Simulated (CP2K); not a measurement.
# NEXAFS of methyl formate from linear-response TDDFT, part 3 of 3

Aim: the absorption lines of gas-phase methyl formate (C K and O K edges), atom by atom, and how they depend on functional, basis and the core-level correction.

CP2K 2026.2; core excitations of methyl formate by linear-response TDDFT with core-valence separation.

So far. Step 8 (Another functional, O K edge): Against PBEh(45%) in aug-cc-pVDZ, the leading lines move by -19.40 eV (O2, to 511.24) and -17.54 eV (O4, to 509.83); the strength of O2's goes from 0.0192 to 0.0121. The next line of O2 over the strength cut lies 1.97 eV higher, against 1.78. Step 9 (Another basis, C K edge): Against PBEh(45%) in aug-cc-pVDZ, the leading lines move by -0.20 eV (C1, to 284.72) and -0.25 eV (C3, to 283.02); the strength of C1's goes from 0.0468 to 0.0527.

### 10. Another basis, O K edge

Level of this step: core excitations by linear-response TDDFT with core-valence separation, all-electron GAPW, PBEh(45%) (CP2K).

Changed: basis from aug-cc-pVDZ to pc-2. The orbitals of the earlier run with this functional and basis are copied in, so most of the SCF is skipped.

The input, run.inp:

```
&GLOBAL
  PROJECT mol
  RUN_TYPE ENERGY
  PRINT_LEVEL LOW
  PREFERRED_DIAG_LIBRARY SCALAPACK
&END GLOBAL
&FORCE_EVAL
  &DFT
    BASIS_SET_FILE_NAME EMSL_BASIS_SETS
    POTENTIAL_FILE_NAME POTENTIAL
    AUTO_BASIS RI_XAS MEDIUM
    CHARGE 0
    &MGRID
      CUTOFF 300
      REL_CUTOFF 50
      NGRIDS 5
    &END MGRID
    &QS
      METHOD GAPW
    &END QS
    &POISSON
      PERIODIC NONE
      PSOLVER WAVELET
    &END POISSON
    &SCF
      SCF_GUESS RESTART
      EPS_SCF 1.0E-07
      MAX_SCF 60
    &END SCF
    &XC
      &XC_FUNCTIONAL
        &HYB_GGA_XC_PBEH
          _BETA 0.45
        &END HYB_GGA_XC_PBEH
      &END XC_FUNCTIONAL
      &HF
        FRACTION 0.45
        &MEMORY
          MAX_MEMORY 3000
        &END MEMORY
      &END HF
    &END XC
    &XAS_TDP
      &DONOR_STATES
        DEFINE_EXCITED BY_INDEX
        ATOM_LIST 2 4
        STATE_TYPES 1s 1s
        N_SEARCH 4
        LOCALIZE
      &END DONOR_STATES
      TAMM_DANCOFF T
      N_EXCITED 30
      GRID O 150 200
      &KERNEL
        RI_REGION 3
        &XC_FUNCTIONAL
          &HYB_GGA_XC_PBEH
            _BETA 0.45
          &END HYB_GGA_XC_PBEH
        &END XC_FUNCTIONAL
        &EXACT_EXCHANGE
          FRACTION 0.45
        &END EXACT_EXCHANGE
      &END KERNEL
    &END XAS_TDP
    &LOCALIZE
    &END LOCALIZE
  &END DFT
  &SUBSYS
    &CELL
      ABC 12 12 12
      PERIODIC NONE
    &END CELL
    &TOPOLOGY
      &CENTER_COORDINATES
      &END CENTER_COORDINATES
    &END TOPOLOGY
    &COORD
      C    -1.029518   -0.175173    0.063393
      O     0.307381   -0.729656    0.217632
      C     1.314241    0.141008   -0.056006
      O     1.190226    1.301118   -0.399999
      H    -1.186376    0.149592   -0.972300
      H    -1.711083   -0.987966    0.326272
      H    -1.163470    0.682105    0.734902
      H     2.278598   -0.381028    0.086106
    &END COORD
    &KIND C
      BASIS_SET pc-2
      POTENTIAL ALL
    &END KIND
    &KIND O
      BASIS_SET pc-2
      POTENTIAL ALL
    &END KIND
    &KIND H
      BASIS_SET pc-2
      POTENTIAL ALL
    &END KIND
  &END SUBSYS
&END FORCE_EVAL
```

Started as:

```bash
OMP_NUM_THREADS=2 cp2k.psmp -i run.inp -o run.out
```

Numbers of over 12 decimals in the logs are rounded to 6 here.

Log:

```text
 [... SCF ...]
 Total energy:                                              -228.908004
 [...]
  # Start of calculations for donor state of type 1s for atom   2 of kind O
    The following localized MO(s) have been associated with the donor state(s)
    based on the overlap with the components of a minimal STO basis:
                                             Spin   MO index     overlap(sum)
                                                1          1          0.99916
[...]
Mulliken population analysis retricted to the associated MO(s) yields:
                                                  Spin  MO index     charge
                                                     1         2      1.000
    Calculations done:
    First singlet XAS excitation energy (eV):                526.773680
  !===========================================================================!
  !     End of TDDFPT driven X-rays absorption spectroscopy calculations      !
  !===========================================================================!
 ENERGY| Total FORCE_EVAL ( QS ) energy [hartree]           -228.908004
```

Wall time 18 s (2 threads of Arm Neoverse V2, shared host); peak memory 1.6 GiB.

Against PBEh(45%) in aug-cc-pVDZ, the leading lines move by -0.52 eV (O2, to 530.12) and -0.60 eV (O4, to 526.77); the strength of O2's goes from 0.0192 to 0.0200. The next line of O2 over the strength cut lies 1.83 eV higher, against 1.78.

| atom | energy (eV) | states | strength, one atom |
| --- | --- | --- | --- |
| O2 (bonded to 2 C) | 530.12 | 1 | 0.0200 |
|  | 531.95 | 1 | 0.0326 |
|  | 533.54 | 1 | 0.0103 |
|  | 534.48 | 1 | 0.0021 |
| O4 (bonded to C) | 526.77 | 1 | 0.0435 |
|  | 531.79 | 1 | 0.0021 |
|  | 532.24 | 1 | 0.0025 |
|  | 532.90 | 1 | 0.0043 |

### 11. Full TDDFT, C K edge

Changed: the Tamm–Dancoff approximation dropped. The orbitals of the earlier run with this functional and basis are copied in, so most of the SCF is skipped.

The input, run.inp:

```
&GLOBAL
  PROJECT mol
  RUN_TYPE ENERGY
  PRINT_LEVEL LOW
  PREFERRED_DIAG_LIBRARY SCALAPACK
&END GLOBAL
&FORCE_EVAL
  &DFT
    BASIS_SET_FILE_NAME EMSL_BASIS_SETS
    POTENTIAL_FILE_NAME POTENTIAL
    AUTO_BASIS RI_XAS MEDIUM
    CHARGE 0
    &MGRID
      CUTOFF 300
      REL_CUTOFF 50
      NGRIDS 5
    &END MGRID
    &QS
      METHOD GAPW
    &END QS
    &POISSON
      PERIODIC NONE
      PSOLVER WAVELET
    &END POISSON
    &SCF
      SCF_GUESS RESTART
      EPS_SCF 1.0E-07
      MAX_SCF 60
    &END SCF
    &XC
      &XC_FUNCTIONAL
        &HYB_GGA_XC_PBEH
          _BETA 0.45
        &END HYB_GGA_XC_PBEH
      &END XC_FUNCTIONAL
      &HF
        FRACTION 0.45
        &MEMORY
          MAX_MEMORY 3000
        &END MEMORY
      &END HF
    &END XC
    &XAS_TDP
      &DONOR_STATES
        DEFINE_EXCITED BY_INDEX
        ATOM_LIST 1 3
        STATE_TYPES 1s 1s
        N_SEARCH 4
        LOCALIZE
      &END DONOR_STATES
      TAMM_DANCOFF F
      N_EXCITED 30
      GRID C 150 200
      &KERNEL
        RI_REGION 3
        &XC_FUNCTIONAL
          &HYB_GGA_XC_PBEH
            _BETA 0.45
          &END HYB_GGA_XC_PBEH
        &END XC_FUNCTIONAL
        &EXACT_EXCHANGE
          FRACTION 0.45
        &END EXACT_EXCHANGE
      &END KERNEL
    &END XAS_TDP
    &LOCALIZE
    &END LOCALIZE
  &END DFT
  &SUBSYS
    &CELL
      ABC 12 12 12
      PERIODIC NONE
    &END CELL
    &TOPOLOGY
      &CENTER_COORDINATES
      &END CENTER_COORDINATES
    &END TOPOLOGY
    &COORD
      C    -1.029518   -0.175173    0.063393
      O     0.307381   -0.729656    0.217632
      C     1.314241    0.141008   -0.056006
      O     1.190226    1.301118   -0.399999
      H    -1.186376    0.149592   -0.972300
      H    -1.711083   -0.987966    0.326272
      H    -1.163470    0.682105    0.734902
      H     2.278598   -0.381028    0.086106
    &END COORD
    &KIND C
      BASIS_SET aug-cc-pVDZ
      POTENTIAL ALL
    &END KIND
    &KIND O
      BASIS_SET aug-cc-pVDZ
      POTENTIAL ALL
    &END KIND
    &KIND H
      BASIS_SET aug-cc-pVDZ
      POTENTIAL ALL
    &END KIND
  &END SUBSYS
&END FORCE_EVAL
```

Log:

```text
 [... SCF ...]
 Total energy:                                              -228.847321
 [...]
  # Start of calculations for donor state of type 1s for atom   1 of kind C
    The following localized MO(s) have been associated with the donor state(s)
    based on the overlap with the components of a minimal STO basis:
                                             Spin   MO index     overlap(sum)
                                                1          4          0.99449
[...]
Mulliken population analysis retricted to the associated MO(s) yields:
                                                  Spin  MO index     charge
                                                     1         3      1.001
    Calculations done:
    First singlet XAS excitation energy (eV):                283.264254
  !===========================================================================!
  !     End of TDDFPT driven X-rays absorption spectroscopy calculations      !
  !===========================================================================!
 ENERGY| Total FORCE_EVAL ( QS ) energy [hartree]           -228.847321
```

Run time: 13 s. Hardware: 2 threads; peak memory 1.2 GiB.

Against PBEh(45%) in aug-cc-pVDZ, the leading lines move by 0.00 eV (C1, to 284.92) and -0.01 eV (C3, to 283.26).

### 12. The C K edge level by level

| level | exact exchange (%) | C1 (eV) | C3 (eV) |
| --- | --- | --- | --- |
| PBE0 | 25 | 278.94 | 278.31 |
| PBEh(45%) | 45 | 284.92 | 283.27 |
| PBEh(45%) + GW2X | 45 | 291.67 | 290.37 |

Leading lines.

### 13. The O K edge level by level

| level | exact exchange (%) | O2 (eV) | O4 (eV) |
| --- | --- | --- | --- |
| PBE | 0 | 511.24 | 509.83 |
| PBEh(45%) | 45 | 530.64 | 527.37 |
| PBEh(45%) + GW2X | 45 | 535.32 | 532.36 |

Leading lines.

### 14. Results

- C 1s ionisation energy, PBEh(45%) + GW2X: C1 294.34 and C3 296.97 eV
- O 1s ionisation energy, PBEh(45%) + GW2X: O2 539.40 and O4 538.17 eV
- C K edge, leading lines, PBEh(45%) + GW2X: C1 291.67 eV and C3 290.37 eV
- O K edge, leading lines, PBEh(45%) + GW2X: O2 535.32 eV and O4 532.36 eV

**Reading.** At the C K edge the leading line of C1 moves from 278.9 eV (PBE0) to 284.9 eV (PBEh(45%)); with GW2X it lies at 291.7 eV (PBEh(45%)). At PBEh(45%) + GW2X the leading lines run from C3 (bonded to 2 O and H) to C1 (bonded to O and 3 H) over 1.30 eV. At the O K edge the leading line of O2 moves from 511.2 eV (PBE) to 530.6 eV (PBEh(45%)); with GW2X it lies at 535.3 eV (PBEh(45%)). At PBEh(45%) + GW2X the leading lines run from O4 (bonded to C) to O2 (bonded to 2 C) over 2.96 eV. Lines are vertical, at one geometry, with no vibrational structure. GW2X ionisation energies and lines can be off by 1 to 2 eV either way, and a good line position may hide errors that cancel. These values hold no scalar relativity, about 0.1 eV for C 1s. Rydberg lines, and the discretised continuum above threshold, depend on the basis and the box.

[Banner, clock and machine lines of the logs are left out without a mark of their own.]

[Logs are printed without paths, hosts, clocks, repeated set-up lines and the standing remarks that a program may print on its own settings, such as how far it seeks lower states.]

[Hosts, paths, dates, database ids (printed as entryN), source tags and the programs' standing remarks are cut or masked in the printed files.]
